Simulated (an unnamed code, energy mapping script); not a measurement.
# Spin model of MnSb in the NiAs structure from collinear orders

Aim: the exchange couplings of MnSb in the NiAs structure from the energies of a few collinear orders, and the ordering temperature that they give.

Program: the unnamed code. Level of theory: LDA with U = 5.2 eV on Mn d, ortho-atomic projectors; plane waves, U on orthogonalised atomic orbitals unless named otherwise, collinear spin, no spin–orbit coupling. Results are calculated unless marked as measured.

Report form: the programs' logs are mostly left out.

## Step 1: Starting point

It takes space group P6_3/mmc (No. 194, hexagonal). Conventional cell: a = 4.281 Å, b = 4.281 Å, c = 6.239 Å, α = 90.00°, β = 90.00°, γ = 120.00°. Nearest to Mn lie 6 Sb at 2.92 Å and 2 Mn at 3.12 Å. Nearest to Sb lie 6 Mn at 2.92 Å. NiAs prototype, lattice guessed from radii. Farther neighbours are not listed.

This cell was built for the study (NiAs prototype, lattice guessed from radii), not taken from an experiment; the compound need not form in this structure.

The cell was relaxed beforehand in the unnamed code under PBE with U = 4.6 eV on Mn d, ortho-atomic projectors, from parallel moments.

The U corrects the self-interaction that lets semilocal functionals spread d and f electrons too far. Its value here is typed, not computed.

## Step 2: Probe run

One run in the crystal's own cell, under PBEsol with U = 4.4 eV on Mn d, ortho-atomic projectors, shows which elements keep a moment. Transition or f elements with 0.3 μB or more enter the spin model; moments induced on other atoms do not.

Input file input.yaml:

```yaml
crystal:
  lattice:
    - [4.281413747, 0.0, 0.0]
    - [-2.140706874, 3.707813069, 0.0]
    - [0.0, 0.0, 6.239429216]
  atoms:
    - { symbol: Mn, position: [0.0, 0.0, 0.0], spin: 3.5 }
    - { symbol: Mn, position: [0.0, 0.0, 0.5], spin: 3.5 }
    - { symbol: Sb, position: [0.333333333, 0.666666667, 0.25] }
    - { symbol: Sb, position: [0.666666667, 0.333333333, 0.75] }
magnetization:
  spin_polarized: true
kpoints:
  mp_grid: { grid: [10, 10, 6] }
hamiltonian:
  xc: pbesol
  hubbard:
    sites: [{ species: Mn, l: d, u_eff: 4.4 }]
    projectors: ortho-atomic
scf:
  occupations: { method: fermi_dirac, width: 0.1 }
output:
  eigenvalues: true
```

Run with:

```sh
dft run input.yaml --threads 4 --pin off --max-ram 8192MiB --backend cpu --events-out ev --progress --plain --runs-dir out
```

The job ended after 15 s (4 threads of Arm Neoverse V1, shared host; peak memory 0.7 GiB).

Spin moment in the sphere by atom:

```
atom  spin moment in the sphere (μB)
 Mn1                            4.41
 Mn2                            4.41
 Sb3                           -0.26
 Sb4                           -0.26
```

The run ends ferromagnetic; Mn carries the moments.

## Step 3: One set of occupation matrices for all orders

A corrected shell can settle in several orbital fillings. One parallel run, with an occupation width a fifth wider than the orders use, therefore is to supply the occupation matrices. All orders start from them.

input.yaml, as its differences from that of step 2:

```diff
@@ -15,8 +15,8 @@
 hamiltonian:
-  xc: pbesol
+  xc: lda
   hubbard:
-    sites: [{ species: Mn, l: d, u_eff: 4.4 }]
+    sites: [{ species: Mn, l: d, u_eff: 5.2 }]
     projectors: ortho-atomic
 scf:
-  occupations: { method: fermi_dirac, width: 0.1 }
+  occupations: { method: fermi_dirac, width: 0.144 }
 output:
```

It took 15 s on 4 threads; peak memory 0.7 GiB.

This step gave:

| Item | Value |
| --- | --- |
| final state | ferromagnetic |
| electrons in the corrected shells | 5.356, 5.356 e |
| largest moment | 4.42 μB |

## Step 4: Order 1: parallel, cell A of 4 atoms

The parallel order is the zero of energy for this cell and mesh.

input.yaml, the sections that differ from step 3:

```yaml
hamiltonian:
  xc: lda
  hubbard:
    sites:
      - { species: Mn, l: d, u_eff: 5.2 }
      - { site: 0, l: d, u_eff: 5.2, starting_ns: [{ spin: up, occupation_matrix: mn1_major }, { spin: down, occupation_matrix: mn1_minor }] }
      - { site: 1, l: d, u_eff: 5.2, starting_ns: [{ spin: up, occupation_matrix: mn2_major }, { spin: down, occupation_matrix: mn2_minor }] }
    projectors: ortho-atomic
    occupation_matrices:
      mn1_major:
        matrix:
          - [0.994, 0.0, 0.0, 0.0, 0.0]
          - [0.0, 0.985, 0.0, 0.0, -0.009]
          - [0.0, 0.0, 0.985, -0.009, 0.0]
          - [0.0, 0.0, -0.009, 0.989, 0.0]
          - [0.0, -0.009, 0.0, 0.0, 0.989]
      mn1_minor:
        matrix:
          - [0.041, 0.0, 0.0, 0.0, 0.0]
          - [0.0, 0.114, 0.0, 0.0, 0.066]
          - [0.0, 0.0, 0.114, 0.066, 0.0]
          - [0.0, 0.0, 0.066, 0.073, 0.0]
          - [0.0, 0.066, 0.0, 0.0, 0.073]
      mn2_major:
        matrix:
          - [0.994, 0.0, 0.0, 0.0, 0.0]
          - [0.0, 0.985, 0.0, 0.0, 0.009]
          - [0.0, 0.0, 0.985, 0.009, 0.0]
          - [0.0, 0.0, 0.009, 0.989, 0.0]
          - [0.0, 0.009, 0.0, 0.0, 0.989]
      mn2_minor:
        matrix:
          - [0.041, 0.0, 0.0, 0.0, 0.0]
          - [0.0, 0.114, 0.0, 0.0, -0.066]
          - [0.0, 0.0, 0.114, -0.066, 0.0]
          - [0.0, 0.0, -0.066, 0.073, 0.0]
          - [0.0, -0.066, 0.0, 0.0, 0.073]
scf:
  occupations: { method: fermi_dirac, width: 0.12 }
output:
  eigenvalues: true
  write_density: true
  write_potential: true
  elf: true
  volumetric_format: npy
# crystal, magnetization, kpoints: as in step 3
```

It took 13 s on 4 threads; peak memory 0.68 GiB.

Spin moment in the sphere by atom:

```
atom  spin moment in the sphere (μB)
 Mn1                            4.42
 Mn2                            4.42
 Sb3                           -0.24
 Sb4                           -0.24
```

The run ends ferromagnetic.

Spin density in the ac plane at fractional y = 0.000, with atoms of Mn within 0.2 Å of it.

Ten even steps from '0' (0.0 e/Å³) to '9' (7.6 e/Å³), each cell a mean:
```
73000000000014
21000000000001
00000000000000
00000000000000
00000000000000
00000000000000
00000000000000
10000000000000
52000000000013
95100000000027
73000000000014
21000000000001
00000000000000
00000000000000
00000000000000
00000000000000
00000000000000
10000000000000
52000000000013
95100000000027
```
Columns run along a (4.3 Å), rows up along c (6.2 Å). Atoms in or near the plane, at fractional coordinates: Mn at (0.00, 0.00), Mn at (0.00, 0.50).

ELF in the ac plane at fractional y = 0.000, with atoms of Mn within 0.2 Å of it. It is the smooth field of the valence electrons, not physical close to the nuclei.

Ten even steps from '_' (0.15) to '@' (0.88), each cell a mean:
```
@@##--____..........____++%%
++==..__..::------::..__::==
..____..--==========::______
____..--==++======++==::____
__..::--++++======++==--..__
____..--==++======++==::..__
______::============--..____
--::____::----------..__..--
%%**::____..::..::..____==##
@@%%==__________..____..**@@
@@##--____..........____++%%
++==..__..::------::..__::==
..____..--==========::______
____..--==++======++==::____
__..::--++++======++==--..__
____..--==++======++==::..__
______::============--..____
--::____::----------..__..--
%%**::____..::..::..____==##
@@%%==__________..____..**@@
```
Columns run along a (4.3 Å), rows up along c (6.2 Å). Atoms in or near the plane, at fractional coordinates: Mn at (0.00, 0.00), Mn at (0.00, 0.50).

## Step 5: Run 2 (compensated +−; cell A, 4 atoms)

This order reverses 2 of the 2 neighbours at 3.12 Å, 0 of the 6 neighbours at 4.28 Å and 12 of the 12 neighbours at 5.30 Å, counted for an average magnetic atom.

input.yaml, as its differences from that of step 4:

```diff
@@ -7,3 +7,3 @@
     - { symbol: Mn, position: [0.0, 0.0, 0.0], spin: 3.5 }
-    - { symbol: Mn, position: [0.0, 0.0, 0.5], spin: 3.5 }
+    - { symbol: Mn, position: [0.0, 0.0, 0.5], spin: -3.5 }
     - { symbol: Sb, position: [0.333333333, 0.666666667, 0.25] }
@@ -20,3 +20,3 @@
       - { site: 0, l: d, u_eff: 5.2, starting_ns: [{ spin: up, occupation_matrix: mn1_major }, { spin: down, occupation_matrix: mn1_minor }] }
-      - { site: 1, l: d, u_eff: 5.2, starting_ns: [{ spin: up, occupation_matrix: mn2_major }, { spin: down, occupation_matrix: mn2_minor }] }
+      - { site: 1, l: d, u_eff: 5.2, starting_ns: [{ spin: up, occupation_matrix: mn2_minor }, { spin: down, occupation_matrix: mn2_major }] }
     projectors: ortho-atomic
```

Elapsed: 21 s, on 4 threads; peak memory 0.78 GiB.

Spin moment in the sphere by atom:

```
atom  spin moment in the sphere (μB)
 Mn1                            4.48
 Mn2                           -4.48
 Sb3                            0.00
 Sb4                            0.00
```

The run ends antiferromagnetic, 148.40 meV a magnetic atom above the parallel order of its cell (energies taken at zero occupation width, not the printed F).

Spin density in the ac plane at fractional y = 0.000, with atoms of Mn within 0.2 Å of it.

Values in e/Å³, 20 rows by 14 columns, each cell a mean:
```
 5.4  2.9  0.7  0.2  0.0  0.0  0.0  0.0  0.0  0.0  0.1  0.3  1.3  3.8
 1.7  1.0  0.3  0.1  0.0  0.0  0.0  0.0  0.0  0.0  0.0  0.1  0.5  1.2
 0.3  0.2  0.1  0.0  0.0  0.0  0.0  0.0  0.0  0.0  0.0  0.1  0.1  0.3
 0.1  0.1  0.0  0.0  0.0  0.0  0.0  0.0  0.0  0.0  0.0  0.0  0.0  0.1
 0.0  0.0  0.0  0.0  0.0  0.0  0.0  0.0  0.0  0.0  0.0  0.0  0.0  0.0
 0.0  0.0  0.0  0.0  0.0  0.0  0.0  0.0  0.0  0.0  0.0  0.0  0.0  0.0
-0.2 -0.1 -0.1  0.0  0.0  0.0  0.0  0.0  0.0  0.0  0.0  0.0 -0.1 -0.2
-0.8 -0.5 -0.2 -0.1  0.0  0.0  0.0  0.0  0.0  0.0  0.0 -0.1 -0.3 -0.7
-3.9 -2.1 -0.5 -0.1  0.0  0.0  0.0  0.0  0.0  0.0 -0.1 -0.2 -1.0 -2.8
-7.7 -4.0 -0.9 -0.2 -0.1  0.0  0.0  0.0  0.0  0.0 -0.1 -0.3 -1.7 -5.4
-5.4 -2.9 -0.7 -0.2  0.0  0.0  0.0  0.0  0.0  0.0 -0.1 -0.3 -1.3 -3.8
-1.7 -1.0 -0.3 -0.1  0.0  0.0  0.0  0.0  0.0  0.0  0.0 -0.1 -0.5 -1.2
-0.3 -0.2 -0.1  0.0  0.0  0.0  0.0  0.0  0.0  0.0  0.0 -0.1 -0.1 -0.3
-0.1 -0.1  0.0  0.0  0.0  0.0  0.0  0.0  0.0  0.0  0.0  0.0  0.0 -0.1
 0.0  0.0  0.0  0.0  0.0  0.0  0.0  0.0  0.0  0.0  0.0  0.0  0.0  0.0
 0.0  0.0  0.0  0.0  0.0  0.0  0.0  0.0  0.0  0.0  0.0  0.0  0.0  0.0
 0.2  0.1  0.1  0.0  0.0  0.0  0.0  0.0  0.0  0.0  0.0  0.0  0.1  0.2
 0.8  0.5  0.2  0.1  0.0  0.0  0.0  0.0  0.0  0.0  0.0  0.1  0.3  0.7
 3.9  2.1  0.5  0.1  0.0  0.0  0.0  0.0  0.0  0.0  0.1  0.2  1.0  2.8
 7.7  4.0  0.9  0.2  0.1  0.0  0.0  0.0  0.0  0.0  0.1  0.3  1.7  5.4
```
Columns run along a (4.3 Å), rows up along c (6.2 Å). Atoms in or near the plane, at fractional coordinates: Mn at (0.00, 0.00), Mn at (0.00, 0.50).

ELF in the ac plane at fractional y = 0.000, with atoms of Mn within 0.2 Å of it. It is the smooth field of the valence electrons, not physical close to the nuclei.

Ten even steps from '0' (0.16) to '9' (0.88), each cell a mean:
```
97300111110058
54101233320024
00013444442000
00124544454200
11235544454311
00134544454210
00013444443100
32002333331013
86200121210047
98400110100159
97300111110058
54101233320024
00013444442000
00124544454200
11235544454311
00134544454210
00013444443100
32002333331013
86200121210047
98400110100159
```
Columns run along a (4.3 Å), rows up along c (6.2 Å). Atoms in or near the plane, at fractional coordinates: Mn at (0.00, 0.00), Mn at (0.00, 0.50).

## Step 6: Run 3 (parallel; cell B, 8 atoms)

The parallel order again, as the reference for this cell.

input.yaml, as its differences from that of step 5:

```diff
@@ -2,10 +2,14 @@
   lattice:
-    - [4.281413747, 0.0, 0.0]
-    - [-2.140706874, 3.707813069, 0.0]
-    - [0.0, 0.0, 6.239429216]
+    - [-4.281413747, 0.0, 0.0]
+    - [-1.0e-09, 7.415626138, 0.0]
+    - [2.140706874, -3.707813069, -6.239429216]
   atoms:
     - { symbol: Mn, position: [0.0, 0.0, 0.0], spin: 3.5 }
-    - { symbol: Mn, position: [0.0, 0.0, 0.5], spin: -3.5 }
-    - { symbol: Sb, position: [0.333333333, 0.666666667, 0.25] }
-    - { symbol: Sb, position: [0.666666667, 0.333333333, 0.75] }
+    - { symbol: Mn, position: [0.5, 0.5, 0.0], spin: 3.5 }
+    - { symbol: Mn, position: [0.75, 0.75, 0.5], spin: 3.5 }
+    - { symbol: Mn, position: [0.25, 0.25, 0.5], spin: 3.5 }
+    - { symbol: Sb, position: [0.875, 0.208333334, 0.75] }
+    - { symbol: Sb, position: [0.375, 0.708333333, 0.75] }
+    - { symbol: Sb, position: [0.125, 0.791666666, 0.25] }
+    - { symbol: Sb, position: [0.625, 0.291666667, 0.25] }
 magnetization:
@@ -13,3 +17,3 @@
 kpoints:
-  mp_grid: { grid: [10, 10, 6] }
+  mp_grid: { grid: [12, 6, 12] }
 hamiltonian:
@@ -20,3 +24,5 @@
       - { site: 0, l: d, u_eff: 5.2, starting_ns: [{ spin: up, occupation_matrix: mn1_major }, { spin: down, occupation_matrix: mn1_minor }] }
-      - { site: 1, l: d, u_eff: 5.2, starting_ns: [{ spin: up, occupation_matrix: mn2_minor }, { spin: down, occupation_matrix: mn2_major }] }
+      - { site: 1, l: d, u_eff: 5.2, starting_ns: [{ spin: up, occupation_matrix: mn1_major }, { spin: down, occupation_matrix: mn1_minor }] }
+      - { site: 2, l: d, u_eff: 5.2, starting_ns: [{ spin: up, occupation_matrix: mn2_major }, { spin: down, occupation_matrix: mn2_minor }] }
+      - { site: 3, l: d, u_eff: 5.2, starting_ns: [{ spin: up, occupation_matrix: mn2_major }, { spin: down, occupation_matrix: mn2_minor }] }
     projectors: ortho-atomic
@@ -55,5 +61 @@
   eigenvalues: true
-  write_density: true
-  write_potential: true
-  elf: true
-  volumetric_format: npy
```

The job ended after 2.6 min (4 threads; peak memory 3.6 GiB; 9.8 min of CPU time).

The run ends ferromagnetic. For each magnetic atom its energy differs from the parallel run of the first cell by 1.05 meV, an error that one common reference would have brought in.

## Step 7: Compensated +−+− start in cell B (8 atoms)

This order reverses 1 of the 2 neighbours at 3.12 Å, 4 of the 6 neighbours at 4.28 Å and 6 of the 12 neighbours at 5.30 Å, counted for an average magnetic atom.

input.yaml, as its differences from that of step 6:

```diff
@@ -7,5 +7,5 @@
     - { symbol: Mn, position: [0.0, 0.0, 0.0], spin: 3.5 }
-    - { symbol: Mn, position: [0.5, 0.5, 0.0], spin: 3.5 }
+    - { symbol: Mn, position: [0.5, 0.5, 0.0], spin: -3.5 }
     - { symbol: Mn, position: [0.75, 0.75, 0.5], spin: 3.5 }
-    - { symbol: Mn, position: [0.25, 0.25, 0.5], spin: 3.5 }
+    - { symbol: Mn, position: [0.25, 0.25, 0.5], spin: -3.5 }
     - { symbol: Sb, position: [0.875, 0.208333334, 0.75] }
@@ -24,5 +24,5 @@
       - { site: 0, l: d, u_eff: 5.2, starting_ns: [{ spin: up, occupation_matrix: mn1_major }, { spin: down, occupation_matrix: mn1_minor }] }
-      - { site: 1, l: d, u_eff: 5.2, starting_ns: [{ spin: up, occupation_matrix: mn1_major }, { spin: down, occupation_matrix: mn1_minor }] }
+      - { site: 1, l: d, u_eff: 5.2, starting_ns: [{ spin: up, occupation_matrix: mn1_minor }, { spin: down, occupation_matrix: mn1_major }] }
       - { site: 2, l: d, u_eff: 5.2, starting_ns: [{ spin: up, occupation_matrix: mn2_major }, { spin: down, occupation_matrix: mn2_minor }] }
-      - { site: 3, l: d, u_eff: 5.2, starting_ns: [{ spin: up, occupation_matrix: mn2_major }, { spin: down, occupation_matrix: mn2_minor }] }
+      - { site: 3, l: d, u_eff: 5.2, starting_ns: [{ spin: up, occupation_matrix: mn2_minor }, { spin: down, occupation_matrix: mn2_major }] }
     projectors: ortho-atomic
```

Elapsed: 4.6 min, on 4 threads; peak memory 3.8 GiB; 18 min of CPU time.

The run ends antiferromagnetic, 116.90 meV a magnetic atom above the parallel order of its cell (energies taken at zero occupation width, not the printed F).

## Step 8: Parallel start in cell C (8 atoms)

This run holds the same structure in another cell (b 7.416 → 6.239 Å, c 7.567 → 7.416 Å, α 119.3 → 90.0°, β 106.4 → 90.0°).

Input file input.yaml:

```yaml
crystal:
  lattice:
    - [-4.281413747, 0.0, 0.0]
    - [0.0, 0.0, -6.239429216]
    - [1.0e-09, -7.415626138, 0.0]
  atoms:
    - { symbol: Mn, position: [0.5, 0.0, 0.5], spin: 3.5 }
    - { symbol: Mn, position: [0.0, 0.0, 0.0], spin: 3.5 }
    - { symbol: Mn, position: [0.5, 0.5, 0.5], spin: 3.5 }
    - { symbol: Mn, position: [0.0, 0.5, 0.0], spin: 3.5 }
    - { symbol: Sb, position: [0.500000001, 0.75, 0.166666666] }
    - { symbol: Sb, position: [0.0, 0.75, 0.666666666] }
    - { symbol: Sb, position: [0.0, 0.25, 0.333333334] }
    - { symbol: Sb, position: [0.499999999, 0.25, 0.833333334] }
magnetization:
  spin_polarized: true
kpoints:
  mp_grid: { grid: [9, 6, 5] }
hamiltonian:
  xc: lda
  hubbard:
    sites:
      - { species: Mn, l: d, u_eff: 5.2 }
      - { site: 0, l: d, u_eff: 5.2, starting_ns: [{ spin: up, occupation_matrix: mn1_major }, { spin: down, occupation_matrix: mn1_minor }] }
      - { site: 1, l: d, u_eff: 5.2, starting_ns: [{ spin: up, occupation_matrix: mn1_major }, { spin: down, occupation_matrix: mn1_minor }] }
      - { site: 2, l: d, u_eff: 5.2, starting_ns: [{ spin: up, occupation_matrix: mn2_major }, { spin: down, occupation_matrix: mn2_minor }] }
      - { site: 3, l: d, u_eff: 5.2, starting_ns: [{ spin: up, occupation_matrix: mn2_major }, { spin: down, occupation_matrix: mn2_minor }] }
    projectors: ortho-atomic
    occupation_matrices:
      mn1_major:
        matrix:
          - [0.994, 0.0, 0.0, 0.0, 0.0]
          - [0.0, 0.985, 0.0, 0.0, -0.009]
          - [0.0, 0.0, 0.985, -0.009, 0.0]
          - [0.0, 0.0, -0.009, 0.989, 0.0]
          - [0.0, -0.009, 0.0, 0.0, 0.989]
      mn1_minor:
        matrix:
          - [0.041, 0.0, 0.0, 0.0, 0.0]
          - [0.0, 0.114, 0.0, 0.0, 0.066]
          - [0.0, 0.0, 0.114, 0.066, 0.0]
          - [0.0, 0.0, 0.066, 0.073, 0.0]
          - [0.0, 0.066, 0.0, 0.0, 0.073]
      mn2_major:
        matrix:
          - [0.994, 0.0, 0.0, 0.0, 0.0]
          - [0.0, 0.985, 0.0, 0.0, 0.009]
          - [0.0, 0.0, 0.985, 0.009, 0.0]
          - [0.0, 0.0, 0.009, 0.989, 0.0]
          - [0.0, 0.009, 0.0, 0.0, 0.989]
      mn2_minor:
        matrix:
          - [0.041, 0.0, 0.0, 0.0, 0.0]
          - [0.0, 0.114, 0.0, 0.0, -0.066]
          - [0.0, 0.0, 0.114, -0.066, 0.0]
          - [0.0, 0.0, -0.066, 0.073, 0.0]
          - [0.0, -0.066, 0.0, 0.0, 0.073]
scf:
  occupations: { method: fermi_dirac, width: 0.12 }
output:
  eigenvalues: true
```

Wall time 56 s (4 threads); peak memory 1.8 GiB.

The run ends ferromagnetic. For each magnetic atom its energy differs from the parallel run of the first cell by -1.01 meV, an error that one common reference would have brought in.

## Step 9: Order 6: compensated +−−+, cell C of 8 atoms

This order reverses 2 of the 2 neighbours at 3.12 Å, 4 of the 6 neighbours at 4.28 Å and 4 of the 12 neighbours at 5.30 Å, counted for an average magnetic atom.

input.yaml, as its differences from that of step 8:

```diff
@@ -7,4 +7,4 @@
     - { symbol: Mn, position: [0.5, 0.0, 0.5], spin: 3.5 }
-    - { symbol: Mn, position: [0.0, 0.0, 0.0], spin: 3.5 }
-    - { symbol: Mn, position: [0.5, 0.5, 0.5], spin: 3.5 }
+    - { symbol: Mn, position: [0.0, 0.0, 0.0], spin: -3.5 }
+    - { symbol: Mn, position: [0.5, 0.5, 0.5], spin: -3.5 }
     - { symbol: Mn, position: [0.0, 0.5, 0.0], spin: 3.5 }
@@ -24,4 +24,4 @@
       - { site: 0, l: d, u_eff: 5.2, starting_ns: [{ spin: up, occupation_matrix: mn1_major }, { spin: down, occupation_matrix: mn1_minor }] }
-      - { site: 1, l: d, u_eff: 5.2, starting_ns: [{ spin: up, occupation_matrix: mn1_major }, { spin: down, occupation_matrix: mn1_minor }] }
-      - { site: 2, l: d, u_eff: 5.2, starting_ns: [{ spin: up, occupation_matrix: mn2_major }, { spin: down, occupation_matrix: mn2_minor }] }
+      - { site: 1, l: d, u_eff: 5.2, starting_ns: [{ spin: up, occupation_matrix: mn1_minor }, { spin: down, occupation_matrix: mn1_major }] }
+      - { site: 2, l: d, u_eff: 5.2, starting_ns: [{ spin: up, occupation_matrix: mn2_minor }, { spin: down, occupation_matrix: mn2_major }] }
       - { site: 3, l: d, u_eff: 5.2, starting_ns: [{ spin: up, occupation_matrix: mn2_major }, { spin: down, occupation_matrix: mn2_minor }] }
```

Wall time 32 s (4 threads); peak memory 1.7 GiB; 2.1 min of CPU time.

The run ends antiferromagnetic, 92.61 meV a magnetic atom above the parallel order of its cell (energies taken at zero occupation width, not the printed F).

(Continued in part 2 of 2.)

[Logs and program files are shortened in this print: banners, set-up blocks, solver, clock and traceback lines can be left out without a mark of their own.]

[Logs are printed without paths, hosts, clocks, repeated set-up lines and the standing remarks that a program may print on its own settings, such as how far it seeks lower states.]

[Hosts, paths, dates, database ids (printed as entryN), source tags and the programs' standing remarks are cut or masked in the printed files.]

[Where a cell is said to come from a database of computed structures, the database is the Materials Project.]
